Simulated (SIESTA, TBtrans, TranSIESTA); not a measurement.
# 1,2-ethanediamine between two Cu chains: electron transport, part 4 of 6

Wanted: T(E) and the current-voltage curve of 1,2-ethanediamine between two Cu chains. The current runs along the third cell vector; the first and last atoms are layers of the leads.

SIESTA 5.4.2, TranSIESTA 5.4.2 and TBtrans 5.4.2; LDA, numerical atomic orbitals (DZP), PseudoDojo norm-conserving files converted to PSML; Green functions with half-infinite leads (the session's first sound run).

So far, transmission at the Fermi level: step 4 (T(E) at 0 V) 0.0169; step 6 (bias 0.25 V) 0.0143. Also open channels of the lead: step 4 1.000.

**8. Transmission and current under bias, bias 0.5 V**

This step: LDA, numerical atomic orbitals (DZP), PseudoDojo norm-conserving files converted to PSML; open system by non-equilibrium Green functions (TBtrans 5.4.2).

The input, TBT.fdf:

```
TS.Voltage 0.5 eV
%block TBT.k
  1 0 0 0.0
  0 1 0 0.0
  0 0 1 0.0
%endblock TBT.k
%block TBT.Contour.line
  from -2.0125 eV to 2.0125 eV
  delta 0.025 eV
  method mid-rule
%endblock TBT.Contour.line
TBT.T.Bulk true
TBT.DOS.Gf true
TBT.T.Eig 3
TBT.Elecs.Eta 0.0001 eV
TBT.DOS.A true
TBT.Current.Orb true
%include DEV.fdf
```

Command:

```console
OMP_NUM_THREADS=1 mpirun -n 4 tbtrans TBT.fdf > main.tbt0.5.out
```

The program printed:

```text
[set-up: chosen lines alone; mixer, timer, moment and ruler lines and repeats of a warning are left out throughout]
                           *  WELCOME TO TBtrans  *
reinit: Reading from file TBT.fdf
reinit: System Label: DEV
tbt: Number of transport k-points = 1
tbt: Electronic temperature (reference)             =  300.0000 K
tbt: Voltage                                        =    0.5000 Volts
tbt:           >> Electrodes <<
tbt: >> Left
tbt:   Chemical shift                               =    0.250000 eV
tbt:   Electronic temperature                       =  300.000000 K
[...]
tbt:   Electronic temperature                       =  300.000000 K
tbt:   Electrode self-energy imaginary Eta          =  0.1000E-03 eV
ts:              >> TBtrans contour <<
 Left principal cell is perfect!
 Right principal cell is perfect!
Region (16): [A]-device
  [ 5 -- 20 ]
  [ 1 -- 4 ]
  [ 5 -- 6 ]
  [ 21 -- 24 ]
  [ 19 -- 20 ]
Region (4): [TRI] device region
tbt: [memory] sum of electrode and sparse: 1.521 MB
tbt: Estimated file size of DEV.TBT.nc: 11.586 MB
[...]
Currents (ensure entire Fermi function window):
Left -> Right, V [V] / I [A]: 0.500000     V / 0.269762E-06 A
Left -> Right, V [V] / P [W]: 0.500000     V / -.709205E-07 W
```

It took 3.9 s on 4 MPI ranks of Intel Xeon Platinum 8375C at 2.90GHz (Ice Lake), shared host; peak memory 0.22 GiB.

One spin; bias 0.5 V. The transmission by energy, zero at the mean Fermi level:

```csv
energy (eV),transmission
-2.000,0.0298
-1.900,1.4e-4
-1.800,0.00505
-1.700,0.00162
-1.600,0.0732
-1.550,0.247
-1.500,0.106
-1.400,0.00306
-1.300,0.0151
-1.200,0.0196
-1.100,0.0221
-1.050,0.0392
-1.000,0.0198
-0.900,0.0213
-0.800,0.0195
-0.700,0.0188
-0.600,0.0185
-0.500,0.0185
-0.400,0.0183
-0.300,0.0204
-0.200,0.0156
-0.100,0.0143
0.000,0.0134
0.100,0.0125
0.200,0.0139
0.300,0.0123
0.400,0.0116
0.500,0.0111
0.600,0.0108
0.700,0.0107
0.800,0.0106
0.900,0.0107
1.000,0.0108
1.100,0.0111
1.200,0.0116
1.300,0.0121
1.400,0.0129
1.500,0.0140
1.600,0.0153
1.700,0.0171
1.800,0.0196
1.900,0.0229
2.000,0.0276
```

The current is 0.540 μA for both spins, so I/V is 0.0139 G0. TBtrans prints one spin, half of that.

**9. The open system under bias, bias 0.75 V**

This step: LDA, numerical atomic orbitals (DZP), PseudoDojo norm-conserving files converted to PSML; open system by non-equilibrium Green functions (TranSIESTA 5.4.2).

The bias moves on to 0.75 V from the last converged density.

The input, DEV.fdf:

```
SystemLabel DEV
NumberOfAtoms 24
NumberOfSpecies 4
%block ChemicalSpeciesLabel
  1 29 Cu
  2 7 N
  3 1 H
  4 6 C
%endblock ChemicalSpeciesLabel
LatticeConstant 1.0 Ang
%block LatticeVectors
  9.047603 0.000000 0.000000
  0.000000 9.000000 0.000000
  0.000000 0.000000 32.553994
%endblock LatticeVectors
AtomicCoordinatesFormat Ang
%block AtomicCoordinatesAndAtomicSpecies
  4.523802 4.500000 1.150000 1
  4.523802 4.500000 3.450000 1
  4.523802 4.500000 5.750000 1
  4.523802 4.500000 8.050000 1
  4.523802 4.500000 10.350000 1
  4.523802 4.500000 12.650000 1
  3.857497 4.500000 14.503898 2
  3.250004 5.313600 14.599760 3
  3.250012 3.686393 14.599765 3
  5.488308 5.381605 15.463606 3
  5.488312 3.618414 15.463616 3
  4.847592 4.500009 15.578552 4
  4.200017 4.500018 16.975442 4
  3.559313 5.381623 17.090381 3
  3.559286 3.618433 17.090383 3
  5.797594 3.686398 17.954230 3
  5.797603 5.313607 17.954242 3
  5.190110 4.500005 18.050097 2
  4.523802 4.500000 19.903994 1
  4.523802 4.500000 22.203994 1
  4.523802 4.500000 24.503994 1
  4.523802 4.500000 26.803994 1
  4.523802 4.500000 29.103994 1
  4.523802 4.500000 31.403994 1
%endblock AtomicCoordinatesAndAtomicSpecies
XC.Functional LDA
XC.Authors PW92
PAO.BasisSize DZP
PAO.EnergyShift 0.01 Ry
PAO.SplitNorm 0.15
Mesh.Cutoff 300 Ry
ElectronicTemperature 300 K
Spin non-polarized
MaxSCFIterations 120
SCF.MustConverge true
SCF.DM.Tolerance 0.002
SCF.H.Tolerance 0.03 eV
TS.SCF.DM.Tolerance 0.0001
TS.SCF.H.Tolerance 3.675e-04 Ry
SCF.Mixer.Method Pulay
SCF.Mixer.Weight 0.1
SCF.Mixer.History 4
WriteMullikenPop 1
%block kgrid.MonkhorstPack
  1 0 0 0.0
  0 1 0 0.0
  0 0 5 0.0
%endblock kgrid.MonkhorstPack
%block TS.Elecs
  Left
  Right
%endblock TS.Elecs
%block TS.Elec.Left
  HS ELEC.TSHS
  chemical-potential Left
  semi-inf-direction -A3
  electrode-position 1
  bulk true
  Eta 0.0001 eV
  Out-of-core true
  tbt.Out-of-core false
%endblock TS.Elec.Left
%block TS.Elec.Right
  HS ELEC.TSHS
  chemical-potential Right
  semi-inf-direction +A3
  electrode-position end -1
  bulk true
  Eta 0.0001 eV
  Out-of-core true
  tbt.Out-of-core false
%endblock TS.Elec.Right
%block TS.ChemPots
  Left
  Right
%endblock TS.ChemPots
%block TS.ChemPot.Left
  mu V/2
  contour.eq
    begin
      C-Left
      T-Left
    end
%endblock TS.ChemPot.Left
%block TS.Contour.C-Left
  part circle
  from -130.0 eV + V/2 to -10 kT + V/2
  points 40
  method g-legendre
%endblock TS.Contour.C-Left
%block TS.Contour.T-Left
  part tail
  from prev to inf
  points 10
  method g-fermi
%endblock TS.Contour.T-Left
%block TS.ChemPot.Right
  mu -V/2
  contour.eq
    begin
      C-Right
      T-Right
    end
%endblock TS.ChemPot.Right
%block TS.Contour.C-Right
  part circle
  from -130.0 eV - V/2 to -10 kT - V/2
  points 40
  method g-legendre
%endblock TS.Contour.C-Right
%block TS.Contour.T-Right
  part tail
  from prev to inf
  points 10
  method g-fermi
%endblock TS.Contour.T-Right
TS.Elecs.Neglect.Principal true
TS.Contours.Eq.Pole 2.5 eV
%block TS.Contours.nEq
  neq
%endblock TS.Contours.nEq
%block TS.Contour.nEq.neq
  part line
  from -|V|/2 - 5 kT to |V|/2 + 5 kT
  delta 0.02 eV
  method mid-rule
%endblock TS.Contour.nEq.neq
SaveElectrostaticPotential true
DM.UseSaveDM true
SolutionMethod transiesta
TS.Voltage 0.75 eV
TS.SCF.dQ.Converge false
TS.Contours.nEq.Eta 0.005 eV
```

Command:

```console
OMP_NUM_THREADS=1 mpirun -n 4 siesta DEV.fdf > main.scf0.75.out
```

The program printed:

```text
[...]
initatomlists: Number of atoms, orbitals, and projectors:     24   320   288
siesta: k-grid: Number of k-points = 3
ts: Voltage                                         =    0.7500 Volts
Attempting to read DM, EDM from TSDE file... Succeeded...
InitMesh: MESH = 96 x 96 x 360 = 3317760
[...]
iscf     Eharris(eV)        E_KS(eV)     FreeEng(eV)     dDmax    Ef(eV) dHmax(eV)
[...]
ts-scf:    8   -74502.628937   -74502.613082   -74502.613082  0.000895 -4.338962  0.027530
ts-q:   101.493    75.632     0.420    75.632     0.419  0.322E-01
[...]
ts-q:   101.493    75.632     0.420    75.632     0.419  0.321E-01
ts-scf:   11   -74502.609248   -74502.608883   -74502.608883  0.000027 -4.338962  0.001668
[...]
SCF Convergence by DM+H criterion
max |DM_out - DM_in|         :     0.0000272658
max |H_out - H_in|      (eV) :     0.0016678098
     Q(TS) - Q(dev)          :     0.0321153983
SCF cycle converged after 11 iterations
Total charge                  [Q]  :    254.03212
Excess charge                [dQ]  :  3.21154E-02
siesta:         Total =  -62824.945293
siesta:         Fermi =      -4.338962
dhscf: Vacuum level (max, mean) =    0.467613   -0.584395 eV
Job completed
```

Wall time 25 s (4 MPI ranks); peak memory 1.2 GiB.

Electrostatic, mean over the points within 1.5 Å of the atoms' projections. The potential energy less that at 0 V, bias 0.75 V by z:

z (Å), potential energy less that at 0 V, bias 0.75 V (eV) and a bar from the least value:
```
        0      0.375 ##############################
        2      0.365 ##############################
        4      0.356 #############################
        6      0.349 #############################
        8      0.352 #############################
       10      0.337 ############################
       12      0.317 ############################
       14      0.188 ######################
       16      0.031 ################
       18     -0.130 ##########
       20     -0.286 ####
       22     -0.336 ##
       24     -0.350 #
       26     -0.348 #
       28     -0.354 #
       30     -0.364 
       32     -0.374
```

The open region is not held to a fixed charge; it ends 0.032 electron over neutrality, which can shift levels.

**10. Transmission and current under bias, bias 0.75 V**

This step: LDA, numerical atomic orbitals (DZP), PseudoDojo norm-conserving files converted to PSML; open system by non-equilibrium Green functions (TBtrans 5.4.2).

Edit TBT.fdf of step 8 so:

```diff
@@ -1,2 +1,2 @@
-TS.Voltage 0.5 eV
+TS.Voltage 0.75 eV
 %block TBT.k
```

Command:

```console
OMP_NUM_THREADS=1 mpirun -n 4 tbtrans TBT.fdf > main.tbt0.75.out
```

The program printed:

```text
[set-up: chosen lines alone; mixer, timer, moment and ruler lines and repeats of a warning are left out throughout]
                           *  WELCOME TO TBtrans  *
reinit: Reading from file TBT.fdf
reinit: System Label: DEV
tbt: Number of transport k-points = 1
tbt: Electronic temperature (reference)             =  300.0000 K
tbt: Voltage                                        =    0.7500 Volts
tbt:           >> Electrodes <<
tbt: >> Left
tbt:   Chemical shift                               =    0.375000 eV
tbt:   Electronic temperature                       =  300.000000 K
[...]
tbt:   Electronic temperature                       =  300.000000 K
tbt:   Electrode self-energy imaginary Eta          =  0.1000E-03 eV
ts:              >> TBtrans contour <<
 Left principal cell is perfect!
 Right principal cell is perfect!
Region (16): [A]-device
  [ 5 -- 20 ]
  [ 1 -- 4 ]
  [ 5 -- 6 ]
  [ 21 -- 24 ]
  [ 19 -- 20 ]
Region (4): [TRI] device region
tbt: [memory] sum of electrode and sparse: 1.521 MB
tbt: Estimated file size of DEV.TBT.nc: 11.586 MB
[...]
Currents (ensure entire Fermi function window):
Left -> Right, V [V] / I [A]: 0.750000     V / 0.375830E-06 A
Left -> Right, V [V] / P [W]: 0.750000     V / -.150071E-06 W
```

Elapsed: 3.8 s, on 4 MPI ranks; peak memory 0.23 GiB.

One spin; bias 0.75 V. Transmission against energy, zero at the mean Fermi level:

```csv
energy (eV),transmission
-2.000,0.00149
-1.900,0.00336
-1.800,0.00339
-1.700,7.1e-4
-1.600,0.00234
-1.500,0.0931
-1.450,0.273
-1.400,0.103
-1.300,0.00330
-1.200,0.0134
-1.100,0.0185
-1.000,0.0211
-0.950,0.107
-0.900,0.0194
-0.800,0.0211
-0.700,0.0203
-0.600,0.0195
-0.500,0.0187
-0.400,0.0197
-0.300,0.0151
-0.200,0.0138
-0.100,0.0130
0.000,0.0124
0.100,0.0119
0.200,0.0113
0.300,0.0121
0.400,0.0118
0.500,0.0113
0.600,0.0109
0.700,0.0107
0.800,0.0106
0.900,0.0107
1.000,0.0108
1.100,0.0111
1.200,0.0115
1.300,0.0121
1.400,0.0129
1.500,0.0139
1.600,0.0152
1.700,0.0170
1.800,0.0194
1.900,0.0227
2.000,0.0273
```

The current is 0.752 μA for both spins, so I/V is 0.0129 G0. TBtrans prints one spin, half of that. By hand: Landauer's sum over the window from -0.375 to 0.375 eV: T at five even points is 0.0168, 0.0137, 0.0124, 0.0112, 0.0120, Simpson's rule gives a mean of 0.0128, and I ≈ 77.48 µS × 0.0128 × 0.75 V = 0.742 μA, with sharp Fermi edges.

**11. Transmission and current under bias, bias 1 V**

The self-consistent run for this step, of the same form as before, is left out; it ended after 16 cycles with 0.032 electron out of balance.

Edit TBT.fdf of step 10 so:

```diff
@@ -1,2 +1,2 @@
-TS.Voltage 0.75 eV
+TS.Voltage 1.0 eV
 %block TBT.k
```

Command:

```console
OMP_NUM_THREADS=1 mpirun -n 4 tbtrans TBT.fdf > main.tbt1.out
```

The program printed:

```text
[set-up: chosen lines alone; mixer, timer, moment and ruler lines and repeats of a warning are left out throughout]
                           *  WELCOME TO TBtrans  *
reinit: Reading from file TBT.fdf
reinit: System Label: DEV
tbt: Number of transport k-points = 1
tbt: Electronic temperature (reference)             =  300.0000 K
tbt: Voltage                                        =    1.0000 Volts
tbt:           >> Electrodes <<
tbt: >> Left
tbt:   Chemical shift                               =    0.500000 eV
tbt:   Electronic temperature                       =  300.000000 K
[...]
tbt:   Electronic temperature                       =  300.000000 K
tbt:   Electrode self-energy imaginary Eta          =  0.1000E-03 eV
ts:              >> TBtrans contour <<
 Left principal cell is perfect!
 Right principal cell is perfect!
Region (16): [A]-device
  [ 5 -- 20 ]
  [ 1 -- 4 ]
  [ 5 -- 6 ]
  [ 21 -- 24 ]
  [ 19 -- 20 ]
Region (4): [TRI] device region
tbt: [memory] sum of electrode and sparse: 1.521 MB
tbt: Estimated file size of DEV.TBT.nc: 11.586 MB
[...]
Currents (ensure entire Fermi function window):
Left -> Right, V [V] / I [A]:  1.00000     V / 0.479216E-06 A
Left -> Right, V [V] / P [W]:  1.00000     V / -.259422E-06 W
```

Elapsed: 3 s, on 4 MPI ranks; peak memory 0.23 GiB.

One spin; bias 1 V. Transmission against energy, zero at the mean Fermi level:

```
energy (eV)  transmission
     -2.000       0.00329
     -1.900       0.00507
     -1.800       0.00418
     -1.700       0.00291
     -1.600        1.6e-4
     -1.500       0.00439
     -1.400        0.0750
     -1.350         0.253
     -1.300         0.113
     -1.200       0.00369
     -1.100        0.0116
     -1.000        0.0181
     -0.900        0.0210
     -0.850        0.0890
     -0.800        0.0197
     -0.700        0.0215
     -0.600        0.0207
     -0.500        0.0180
     -0.400        0.0152
     -0.300        0.0137
     -0.200        0.0128
     -0.100        0.0121
      0.000        0.0116
      0.100        0.0112
      0.200        0.0109
      0.300        0.0104
      0.400       0.00967
      0.500        0.0114
      0.600        0.0110
      0.700        0.0108
      0.800        0.0107
      0.900        0.0107
      1.000        0.0108
      1.100        0.0111
      1.200        0.0114
      1.300        0.0120
      1.400        0.0127
      1.500        0.0137
      1.600        0.0150
      1.700        0.0168
      1.800        0.0191
      1.900        0.0224
      2.000        0.0269
```

The current is 0.958 μA for both spins, so I/V is 0.0124 G0. TBtrans prints one spin, half of that.

**12. Transmission and current under bias, bias 1.25 V**

The self-consistent run for this step, of the same form as before, is left out; it ended after 11 cycles with 0.033 electron out of balance.

Edit TBT.fdf of step 11 so:

```diff
@@ -1,2 +1,2 @@
-TS.Voltage 1.0 eV
+TS.Voltage 1.25 eV
 %block TBT.k
```

Command:

```console
OMP_NUM_THREADS=1 mpirun -n 4 tbtrans TBT.fdf > main.tbt1.25.out
```

The program printed:

```text
[set-up: chosen lines alone; mixer, timer, moment and ruler lines and repeats of a warning are left out throughout]
                           *  WELCOME TO TBtrans  *
reinit: Reading from file TBT.fdf
reinit: System Label: DEV
tbt: Number of transport k-points = 1
tbt: Electronic temperature (reference)             =  300.0000 K
tbt: Voltage                                        =    1.2500 Volts
tbt:           >> Electrodes <<
tbt: >> Left
tbt:   Chemical shift                               =    0.625000 eV
tbt:   Electronic temperature                       =  300.000000 K
[...]
tbt:   Electronic temperature                       =  300.000000 K
tbt:   Electrode self-energy imaginary Eta          =  0.1000E-03 eV
ts:              >> TBtrans contour <<
 Left principal cell is perfect!
 Right principal cell is perfect!
Region (16): [A]-device
  [ 5 -- 20 ]
  [ 1 -- 4 ]
  [ 5 -- 6 ]
  [ 21 -- 24 ]
  [ 19 -- 20 ]
Region (4): [TRI] device region
tbt: [memory] sum of electrode and sparse: 1.521 MB
tbt: Estimated file size of DEV.TBT.nc: 11.586 MB
[...]
Currents (ensure entire Fermi function window):
Left -> Right, V [V] / I [A]:  1.25000     V / 0.594227E-06 A
Left -> Right, V [V] / P [W]:  1.25000     V / -.415185E-06 W
```

The job ended after 3.1 s (4 MPI ranks; peak memory 0.23 GiB).

One spin; bias 1.25 V. Transmission against energy, zero at the mean Fermi level:

energy (eV), transmission and a bar:
```
   -2.000      0.006 #
   -1.900      0.006 #
   -1.800      0.006 #
   -1.775      0.020 ##
   -1.700      0.003 
   -1.600      0.001 
   -1.500      0.000 
   -1.400      0.004 
   -1.300      0.069 ########
   -1.250      0.246 ##############################
   -1.200      0.120 ###############
   -1.100      0.004 
   -1.000      0.012 #
   -0.900      0.018 ##
   -0.800      0.021 ###
   -0.750      0.108 #############
   -0.700      0.022 ###
   -0.600      0.020 ##
   -0.500      0.017 ##
   -0.400      0.014 ##
   -0.300      0.013 ##
   -0.200      0.012 #
   -0.100      0.011 #
    0.000      0.011 #
    0.100      0.011 #
    0.200      0.010 #
    0.300      0.010 #
    0.400      0.010 #
    0.500      0.009 #
    0.600      0.011 #
    0.700      0.011 #
    0.800      0.011 #
    0.900      0.011 #
    1.000      0.011 #
    1.100      0.011 #
    1.200      0.011 #
    1.300      0.012 #
    1.400      0.013 #
    1.500      0.014 ##
    1.600      0.015 ##
    1.700      0.016 ##
    1.800      0.019 ##
    1.900      0.022 ###
    2.000      0.026 ###
```

The current is 1.19 μA for both spins, so I/V is 0.0123 G0. TBtrans prints one spin, half of that. By hand: Landauer's sum over the window from -0.625 to 0.625 eV: T at five even points is 0.0205, 0.0131, 0.0110, 0.0102, 0.0110, Simpson's rule gives a mean of 0.0122, and I ≈ 77.48 µS × 0.0122 × 1.25 V = 1.18 μA, with sharp Fermi edges.

**13. Self-consistent junction under bias, bias 1.5 V**

This step: LDA, numerical atomic orbitals (DZP), PseudoDojo norm-conserving files converted to PSML; open system by non-equilibrium Green functions (TranSIESTA 5.4.2).

The bias moves on to 1.5 V from the last converged density.

Edit DEV.fdf of step 9 so:

```diff
@@ -147,3 +147,3 @@
 SolutionMethod transiesta
-TS.Voltage 0.75 eV
+TS.Voltage 1.5 eV
 TS.SCF.dQ.Converge false
```

Command:

```console
OMP_NUM_THREADS=1 mpirun -n 4 siesta DEV.fdf > main.scf1.5.out
```

The program printed:

```text
[...]
initatomlists: Number of atoms, orbitals, and projectors:     24   320   288
siesta: k-grid: Number of k-points = 3
ts: Voltage                                         =    1.5000 Volts
Attempting to read DM, EDM from TSDE file... Succeeded...
InitMesh: MESH = 96 x 96 x 360 = 3317760
[...]
iscf     Eharris(eV)        E_KS(eV)     FreeEng(eV)     dDmax    Ef(eV) dHmax(eV)
[...]
ts-scf:   16   -74502.503413   -74502.502983   -74502.502983  0.000617 -4.338962  0.000858
ts-q:   101.493    75.632     0.421    75.632     0.419  0.322E-01
[...]
ts-q:   101.493    75.632     0.421    75.632     0.419  0.322E-01
ts-scf:   19   -74502.502790   -74502.502771   -74502.502771  0.000092 -4.338962  0.000423
[...]
SCF Convergence by DM+H criterion
max |DM_out - DM_in|         :     0.0000922041
max |H_out - H_in|      (eV) :     0.0004229435
     Q(TS) - Q(dev)          :     0.0322410229
SCF cycle converged after 19 iterations
Total charge                  [Q]  :    254.03224
Excess charge                [dQ]  :  3.22410E-02
siesta:         Total =  -62824.839181
siesta:         Fermi =      -4.338962
dhscf: Vacuum level (max, mean) =    0.842615   -0.584305 eV
Job completed
```

Run time: 29 s. Hardware: 4 MPI ranks; peak memory 1.2 GiB.

Electrostatic, mean over the points within 1.5 Å of the atoms' projections. Table of potential energy less that at 0 V, bias 1.5 V by z:

z (Å), potential energy less that at 0 V, bias 1.5 V (eV) and a bar from the least value:
```
        0      0.750 ##############################
        1      0.740 ##############################
        2      0.730 ##############################
        3      0.720 #############################
        4      0.711 #############################
        5      0.703 #############################
        6      0.697 #############################
        7      0.696 #############################
        8      0.703 #############################
        9      0.695 #############################
       10      0.667 ############################
       11      0.662 ############################
       12      0.620 ###########################
       13      0.504 #########################
       14      0.364 ######################
       15      0.208 ###################
       16      0.056 ################
       17     -0.115 #############
       18     -0.260 ##########
       19     -0.431 ######
       20     -0.573 ####
       21     -0.660 ##
       22     -0.675 #
       23     -0.683 #
       24     -0.701 #
       25     -0.699 #
       26     -0.697 #
       27     -0.701 #
       28     -0.709 #
       29     -0.718 #
       30     -0.728 
       31     -0.738 
       32     -0.748
```

The open region is not held to a fixed charge; it ends 0.032 electron over neutrality, which can shift levels.

(Continued in part 5 of 6.)

[Logs are printed without paths, hosts, clocks, repeated set-up lines and the standing remarks that a program may print on its own settings, such as how far it seeks lower states.]

[Hosts, paths, dates, database ids (printed as entryN), source tags and the programs' standing remarks are cut or masked in the printed files.]

[The hand estimate by Mott's formula is printed only where it lies within 25 % of the full integral.]
